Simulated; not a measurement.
# HfN/SiC/HfN: the effect of an inserted layer, part 4 of 7

Aim: how does a layer inserted at one face change the conductance of HfN/SiC/HfN? Both electrodes are HfN rock salt(111); the barrier is SiC zinc blende(111) (whole bilayers). In the first transport cell, after relaxation, the nearest pair of electrode and barrier is N–C at 3.29 Å, at a slant, too long for a bond, at the lower face and N–Si at 1.76 Å, along the normal, at the upper one. A gap without bonds adds to the barrier. Added layers are forced onto the same net, whatever their own spacing. All share a net of side 3.15 Å, which strains the lower electrode by -1.7 % and the barrier by +1.7 %, against typed lattice constants near PBE's. The first steps treat the bulk electrodes alone.

PBE DFT, plane waves, PAW files (the session's first sound run).

So far, transmission at the Fermi level (a spin, zone mean): step 4 (T(E) of the junction, inserted clean, atomic planes in the barrier 6) 0.0991; step 5 (conductance on a fine mesh, inserted clean, atomic planes in the barrier 6) 0.0810. Also channels of the lower lead: step 4 1.33; step 5 1.29.

## (6) Relaxing the interfaces, 16 atoms, inserted 2 monolayer of Cu at the left face

This step: PBE DFT, plane waves, PAW files.

System of this step: HfN/2 monolayer of Cu/SiC/HfN. The cell holds 16 atoms: 4 Hf, 4 N, 2 Cu, 3 C and 3 Si. Its edges and angles: a = 3.150 Å, b = 3.150 Å, c = 36.560 Å, α = 90.0°, β = 90.0°, γ = 120.0°. Vacuum lies along c.

The new interface needs a relaxation of its own, since bond lengths at the faces set the dipole and the overlap. A short slab in vacuum serves: only the barrier and the layers next to it are taken over, and later cells can add or drop layers in the barrier's middle. The dipole correction removes the field that unlike faces would set up across the vacuum.

input.yaml

```yaml
crystal:
  lattice:
    - [3.15, 0.0, 0.0]
    - [-1.575, 2.7279800219, 0.0]
    - [0.0, 0.0, 36.559992459]
  atoms:
    - { symbol: Hf, position: [0.33333333, 0.66666667, 0.2188184259] }
    - { symbol: "N", position: [0.66666667, 0.33333333, 0.2550027805] }
    - { symbol: Hf, position: [0.0, 0.0, 0.2911871351] }
    - { symbol: "N", position: [0.33333333, 0.66666667, 0.3273714897] }
    - { symbol: Cu, position: [0.66666667, 0.33333333, 0.3574590232] }
    - { symbol: Cu, position: [0.0, 0.0, 0.4094502812] }
    - { symbol: C, position: [0.0, 0.0, 0.4677106871] }
    - { symbol: Si, position: [0.33333333, 0.66666667, 0.4847961333] }
    - { symbol: C, position: [0.33333333, 0.66666667, 0.5360524721] }
    - { symbol: Si, position: [0.66666667, 0.33333333, 0.5531379183] }
    - { symbol: C, position: [0.66666667, 0.33333333, 0.6043942571] }
    - { symbol: Si, position: [0.0, 0.0, 0.6214797033] }
    - { symbol: "N", position: [0.0, 0.0, 0.6726285103] }
    - { symbol: Hf, position: [0.33333333, 0.66666667, 0.7088128649] }
    - { symbol: "N", position: [0.66666667, 0.33333333, 0.7449972195] }
    - { symbol: Hf, position: [0.0, 0.0, 0.7811815741] }
kpoints:
  mp_grid: { grid: [8, 8, 1] }
scf:
  occupations: { method: fermi_dirac, width: 0.1 }
  max_iter: 150
hamiltonian:
  xc: pbe
efield:
  axis: 3
  dipole_correction: true
relax:
  f_tol: 0.04
  max_steps: 60
output:
  forces: true
```

Started as:

```sh
> dft run input.yaml --threads 4 --pin off --max-ram 10240MiB --backend cpu --events-out ev --progress --plain --runs-dir out
```

Numbers of over 12 decimals in the logs are rounded to 6 here.

What it wrote:

```text
[...]
Crystal: 16 atoms, lattice volume = 314.165 Å³
Basis set: ecut = 420 eV, 6051 PW (Γ), exchange–correlation on 48×48×500 points (8 copies of the dense FFT grid, shifted against one another)
Bands: 112, of which v1, the nominal top of the filled ones, is band 93 counted from 1 (92 counted from 0)
Symmetry: 6 space group operations
[...]
k-points: 10 of 64 (time reversal used)
[...]
SCF iter   1: F=—  HF=-80339.591859 eV  |F-HF|=—  |Δ(HF+E_count)|=         —  Δρ=1.40e-2  dr2=5.72e1  ethr=1.77e-3  p=0.034 e·Å  D=1.95e-2 V/Å  ΔV_dip=-0.71 eV  dr2_dipole=8.31e1  V_vac-E_F(+/−)=4.72/5.44 eV  ⟨swp⟩=7.0  Hψ=4758  notcnv=0  defer=24
[...]
SCF iter   9: F=-80339.147478 eV  HF=-80339.147507 eV  |F-HF|=2.94e-5  |Δ(HF+E_count)|=   8.59e-6  Δρ=2.99e-5  dr2=1.64e-5  ethr=2.15e-8  p=0.003 e·Å  D=1.84e-3 V/Å  ΔV_dip=-0.07 eV  dr2_dipole=1.56e-5  V_vac-E_F(+/−)=4.50/4.57 eV  ⟨swp⟩=4.9  Hψ=4184  notcnv=0
[...]
SCF 1 converged in 9 iterations: F = -80339.147478 eV  dr2 = 1.64e-5
[...]
relax step   1: F+E_penalty+E_count = -80339.14747769 eV  Δ(F+E_penalty+E_count) = +0.000e0 eV  max|allowed force component| = 2.372e0 eV/Å  Δτ_max = 0.0000 Å  (9 SCF iters, dr2 threshold 4.00e-5 eV, accepted)
[...]
SCF iter   8: F=-80339.654828 eV  HF=-80339.654830 eV  |F-HF|=1.80e-6  |Δ(HF+E_count)|=   6.12e-6  Δρ=3.40e-5  dr2=7.34e-6  ethr=2.60e-8  p=0.003 e·Å  D=1.55e-3 V/Å  ΔV_dip=-0.06 eV  dr2_dipole=5.91e-8  V_vac-E_F(+/−)=4.46/4.52 eV  ⟨swp⟩=4.2  Hψ=3421  notcnv=0
SCF 2 converged in 8 iterations: F = -80339.654828 eV  dr2 = 7.34e-6
relax step   2: F+E_penalty+E_count = -80339.65482808 eV  Δ(F+E_penalty+E_count) = -5.074e-1 eV  max|allowed force component| = 1.747e0 eV/Å  Δτ_max = 0.1945 Å  (8 SCF iters, dr2 threshold 1.00e-4 eV, accepted)
[...]
SCF iter   9: F=-80339.852436 eV  HF=-80339.852439 eV  |F-HF|=2.69e-6  |Δ(HF+E_count)|=   3.26e-6  Δρ=3.14e-5  dr2=6.34e-6  ethr=3.91e-8  p=0.001 e·Å  D=7.49e-4 V/Å  ΔV_dip=-0.03 eV  dr2_dipole=1.18e-7  V_vac-E_F(+/−)=4.50/4.53 eV  ⟨swp⟩=4.2  Hψ=3481  notcnv=0
SCF 3 converged in 9 iterations: F = -80339.852436 eV  dr2 = 6.34e-6
relax step   3: F+E_penalty+E_count = -80339.85243609 eV  Δ(F+E_penalty+E_count) = -1.976e-1 eV  max|allowed force component| = 7.266e-1 eV/Å  Δτ_max = 0.1739 Å  (9 SCF iters, dr2 threshold 1.00e-4 eV, accepted)
[...]
relax step   4: F+E_penalty+E_count = -80339.88287638 eV  Δ(F+E_penalty+E_count) = -3.044e-2 eV  max|allowed force component| = 1.150e-1 eV/Å  Δτ_max = 0.0901 Å  (7 SCF iters, dr2 threshold 9.13e-5 eV, accepted)
[...]
relax step   5: F+E_penalty+E_count = -80339.88454649 eV  Δ(F+E_penalty+E_count) = -1.670e-3 eV  max|allowed force component| = 5.493e-2 eV/Å  Δτ_max = 0.0228 Å  (9 SCF iters, accepted)
SCF iter   1: F=—  HF=-80339.885297 eV  |F-HF|=—  |Δ(HF+E_count)|=         —  Δρ=2.94e-4  dr2=1.00e-3  ethr=4.39e-6  p=0.002 e·Å  D=1.14e-3 V/Å  ΔV_dip=-0.04 eV  dr2_dipole=8.34e-5  V_vac-E_F(+/−)=4.49/4.53 eV  ⟨swp⟩=2.0  Hψ=1779  notcnv=0  defer=73
[...]
SCF iter   7: F=-80339.884804 eV  HF=-80339.884805 eV  |F-HF|=4.36e-8  |Δ(HF+E_count)|=   8.65e-8  Δρ=3.87e-6  dr2=9.27e-8  ethr=5.38e-11  p=0.002 e·Å  D=1.12e-3 V/Å  ΔV_dip=-0.04 eV  dr2_dipole=3.25e-8  V_vac-E_F(+/−)=4.49/4.53 eV  ⟨swp⟩=3.5  Hψ=4299  notcnv=0
SCF 6 converged in 7 iterations: F = -80339.884804 eV  dr2 = 9.27e-8
relax step   6: F+E_penalty+E_count = -80339.88480446 eV  Δ(F+E_penalty+E_count) = -2.580e-4 eV  max|allowed force component| = 1.668e-2 eV/Å  Δτ_max = 0.0032 Å  (7 SCF iters, accepted)
SCF converged after 7 iterations
Free energy (F): -80339.884804 eV
[...]
Internal energy: -80339.708246 eV  (E = F + TS)
E sigma→0 (E₀):  -80339.796525 eV
Entropy (-TS):   -0.176559 eV (-11.035 meV/atom)
Fermi energy:    8.089244 eV
Dipole field:    D = 0.001312 V/Å  (p = 0.002278 e·Å, saw-weighted, corrected)
Work function:   Φ+ = 4.4893 eV   Φ− = 4.5373 eV
[...]
--- Forces (eV/Å), atoms counted from 1 ---
  atom   1  Hf    -0.00000000     0.00000000    -0.00971527
  atom   2  N      0.00000000    -0.00000000     0.01668399
  atom   3  Hf    -0.00000000     0.00000000    -0.00889211
  atom   4  N      0.00000000     0.00000000    -0.00015066
  atom   5  Cu    -0.00000000     0.00000000     0.00098775
  atom   6  Cu    -0.00000000     0.00000000     0.00432516
  atom   7  C     -0.00000000     0.00000000    -0.00357882
  atom   8  Si     0.00000000    -0.00000000    -0.00814125
  atom   9  C     -0.00000000     0.00000000     0.01158527
  atom  10  Si     0.00000000    -0.00000000    -0.00042637
  atom  11  C     -0.00000000     0.00000000    -0.00610587
  atom  12  Si     0.00000000    -0.00000000     0.00815748
  atom  13  N      0.00000000    -0.00000000    -0.00786171
  atom  14  Hf     0.00000000    -0.00000000    -0.00325877
  atom  15  N     -0.00000000     0.00000000    -0.00095410
  atom  16  Hf     0.00000000    -0.00000000     0.00734835
  max |Σ_I F_I| component: 3.05e-6 eV/Å
--- Relaxed structure (6 steps of the walk, 6 accepted, 0 SCFs on fresh bases) ---
  F+E_penalty+E_count = -80339.88480446 eV   max|allowed force component| = 1.668e-2 eV/Å
  atoms:
    - { symbol: Hf, position: [0.333333, 0.666667, 0.226601] }
    - { symbol: N, position: [0.666667, 0.333333, 0.263457] }
    - { symbol: Hf, position: [3.961680215798144e-18, 0, 0.300411] }
    - { symbol: N, position: [0.333333, 0.666667, 0.332115] }
    - { symbol: Cu, position: [0.666667, 0.333333, 0.365221] }
    - { symbol: Cu, position: [1.7440027406542227e-18, 0, 0.413511] }
    - { symbol: C, position: [-1.868906069182569e-19, 0, 0.467276] }
    - { symbol: Si, position: [0.333333, 0.666667, 0.481183] }
    - { symbol: C, position: [0.333333, 0.666667, 0.534403] }
    - { symbol: Si, position: [0.666667, 0.333333, 0.550709] }
    - { symbol: C, position: [0.666667, 0.333333, 0.603290] }
    - { symbol: Si, position: [-8.2858061032259e-19, 0, 0.619551] }
    - { symbol: N, position: [-1.9556102965080653e-18, 0, 0.668076] }
    - { symbol: Hf, position: [0.333333, 0.666667, 0.699972] }
    - { symbol: N, position: [0.666667, 0.333333, 0.736031] }
    - { symbol: Hf, position: [-3.6535925231747075e-18, 0, 0.772675] }
```

Run time: 60 s. Hardware: 4 threads of Arm Neoverse V1, shared host; peak memory 1.1 GiB; 3.9 min of CPU time.

The steps of the relaxation:

```
step  energy less that of the first step (eV)  largest force component (eV/Å)
   1                                   0.0000                          2.3722
   2                                  -0.5073                          1.7469
   3                                  -0.7050                          0.7266
   4                                  -0.7354                          0.1150
   5                                  -0.7371                          0.0549
   6                                  -0.7373                          0.0167
```

Forces are held to the 6 operations that the run works with; a distortion that breaks them can't arise in this run.

The atoms that moved most (Å):

```
atom     dx     dy      dz  length
 Hf3  0.000  0.000   0.337   0.337
 N15  0.000  0.000  -0.328   0.328
Hf14  0.000  0.000  -0.323   0.323
Hf16  0.000  0.000  -0.311   0.311
  N2  0.000  0.000   0.309   0.309
 Hf1  0.000  0.000   0.285   0.285
 Cu5  0.000  0.000   0.284   0.284
  N4  0.000  0.000   0.173   0.173
```

This step gave:

```
free energy  : -80339.8848 eV
Fermi energy : 8.089 eV
```

The largest force component on a free atom ends at 0.017 eV/Å. At one or more of this run's solves the program warned of density in the dipole ramp over its bound, where dipole, forces and levels can be off.

[end of part 4 of 7]

[Logs are printed without paths, hosts, clocks, repeated set-up lines and the standing remarks that a program may print on its own settings, such as how far it seeks lower states.]

[Hosts, paths, dates, database ids (printed as entryN), source tags and the programs' standing remarks are cut or masked in the printed files.]
